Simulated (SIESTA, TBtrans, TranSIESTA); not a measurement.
# Green-function transport: 7 atomic layers of GaAs(001), As-terminated, between Pd(100) leads (relaxed at zero bias, lead layers held), part 3 of 3

Which level of theory is enough for the transmission of 7 atomic layers of GaAs(001), As-terminated, between Pd(100) leads (relaxed at zero bias, lead layers held)? The current runs along the third cell vector; the first and last atoms are layers of the leads.

SIESTA 5.4.2, TranSIESTA 5.4.2 and TBtrans 5.4.2; PBE, numerical atomic orbitals (DZP), PseudoDojo norm-conserving files converted to PSML; other levels are named step by step (the session's first sound run).

So far, conductance (G₀): step 6 (transmission at zero bias) 0.227; step 8 (case basis SZP, periodic cell) 0.221; step 10 (LDA PseudoDojo norm-conserving, case functional LDA, periodic …) 0.257.

In doubt: a PseudoDojo file used here is known to give poor structures and forces (step 12), which bears on pressures, cells, forces and phonons.

## (12) T(E) at 0 V (run 3) (continued)

One spin. Transmission against energy, zero at the Fermi level:

```
energy (eV)  transmission
     -0.600         0.233
     -0.560         0.244
     -0.520         0.256
     -0.480         0.263
     -0.440         0.270
     -0.400         0.293
     -0.360         0.309
     -0.320         0.324
     -0.280         0.333
     -0.240         0.322
     -0.200         0.308
     -0.160         0.289
     -0.120         0.281
     -0.080         0.264
     -0.040         0.246
      0.000         0.232
      0.040         0.236
      0.080         0.221
      0.120         0.199
      0.160         0.178
      0.200         0.148
      0.240         0.136
      0.280         0.132
      0.320         0.121
      0.360         0.117
      0.400         0.134
      0.440         0.139
      0.480         0.141
      0.520         0.144
      0.560         0.157
      0.600         0.165
```

The conductance is 0.238 G0, 4.6 % over that of the case periodic cell. The layers next to the electrodes carry up to 283 times the density of states of their neighbours, as a mean over the energy window, which a clean join to the bulk electrodes would not give, so these densities of states aren't the junction's own. In two junctions of this kind that were run again with their own Hamiltonian in the electrode layers, the excess vanished and the conductance moved by 4 and 5 % (one of them with a smaller broadening too); single k-points can move more. Per area that is a resistance of 0.00842 Ω µm², or 7.80 fΩ m² once the contact resistance of the lead's 3.187 channels (thermal mean) is taken off.

## (13) Levels compared

This step: transmission of one junction over levels of basis, functional and code, with cost (SIESTA post-processed).

The levels are set side by side. They share one geometry, unless a row names other leads, so they differ by the settings that each row names.

Times from shared hosts; unsound rungs are left out. Ladder, by row:

```
                                 level  program  T at E_F, sum over listed spins  conductance (G0)  r.m.s. of T(E) from the first row  core-minutes, all zero-bias steps
                         periodic cell  TBtrans                           0.2152            0.2273                                  0                              70.31
              basis SZP, periodic cell  TBtrans                           0.2131            0.2215                            0.01673                              29.09
         functional LDA, periodic cell  TBtrans                           0.2518            0.2574                            0.02438                              74.71
periodic cell, transverse k mesh 28×28  TBtrans                           0.2318            0.2378                            0.01847                              134.6
```

1e-10 stands for smaller values and for energies where a level's lead has no channel. Transmission against energy, zero at the Fermi level:

```
energy (eV)  periodic cell  basis SZP, periodic cell  functional LDA, periodic cell  periodic cell, transverse k mesh …
     -0.600          0.242                     0.244                          0.261                               0.233
     -0.520          0.274                     0.277                          0.285                               0.256
     -0.440          0.254                     0.290                          0.276                               0.270
     -0.360          0.311                     0.329                          0.335                               0.309
     -0.280          0.349                     0.321                          0.367                               0.333
     -0.240          0.284                     0.277                          0.307                               0.322
     -0.200          0.304                     0.278                          0.321                               0.308
     -0.160          0.298                     0.302                          0.324                               0.289
     -0.080          0.236                     0.217                          0.265                               0.264
      0.000          0.215                     0.213                          0.252                               0.232
      0.040          0.246                     0.228                          0.265                               0.236
      0.080          0.236                     0.236                          0.264                               0.221
      0.160          0.203                     0.178                          0.235                               0.178
      0.240          0.133                     0.129                          0.152                               0.136
      0.360          0.133                     0.136                          0.165                               0.117
      0.440          0.116                     0.113                          0.140                               0.139
      0.520          0.156                     0.137                          0.172                               0.144
      0.600          0.201                     0.186                          0.225                               0.165
```

## (14) Results

```yaml
conductance_periodic_cell: 0.227 G₀
conductance_basis_szp_periodic_cell: 0.221 G₀
conductance_functional_lda_periodic_cell: 0.257 G₀
conductance_periodic_cell_transverse_k_mesh_28x28: 0.238 G₀
largest_force_component_left_on_a_free_atom_in_the_relaxation_shown_at_its_settings: 0.0374 eV/Å
```

What this shows: The conductance is 0.227 G0 by periodic cell and spans 0.221 (basis SZP, periodic cell) to 0.257 G0 (functional LDA, periodic cell) over the 4 levels of the ladder counted here; side tests aren't counted. So the choice matters moderately. In the case periodic cell the junction passes 7.1 % of what the lead's channels allow. Among rungs that give a conductance the cost spans 29 to 135 core-minutes on shared hosts, where costs within about 30 % count as alike and the number of cycles enters too; among the ladder's rungs the cheapest within 10 % of the conductance by periodic cell is basis SZP, periodic cell, a match at the Fermi level that need not hold over the whole curve. In the case periodic cell, transverse k mesh 28×28 T(E) doesn't run one way near the Fermi level; it lies from 0.22 to 0.26 within 0.08 eV. T(E) is not on one transverse mesh throughout (14×14 and 28×28), so differences between cases hold the meshes' errors too. The join to the bulk electrodes is poor in 3 of the transmission runs shown, as the density of states beside them shows, so differences of a few per cent between cases aren't significant. The barrier is strained to the lead's lattice, with one termination and registry; semilocal functionals give it too small a gap. Of the session's 16 records, 4 are not shown: repeated electrode runs and relaxations, cycles of the same form as earlier ones, some side tests of settings, or summaries that rest on unsound runs.

Wall times in the study that this comes from, which may hold more runs than are used here (TBtrans, transmission, Ga3As4Pd26, 33 atoms, k-mesh 8×8×2), all on 4 MPI ranks of Arm Neoverse V1, shared host:

| level | basis | transverse mesh | wall time |
| --- | --- | --- | --- |
| PBE | DZP | 14×14 | 5 min |
| PBE | SZP | 14×14 | 1.7 min |
| LDA | DZP | 14×14 | 5.3 min |
| PBE | DZP | 28×28 | 20 min |

Each time is that of one step. Some steps read the files of earlier runs, which need not all be listed here.

[Logs are printed without paths, hosts, clocks, repeated set-up lines and the standing remarks that a program may print on its own settings, such as how far it seeks lower states.]

[Hosts, paths, dates, database ids (printed as entryN), source tags and the programs' standing remarks are cut or masked in the printed files.]
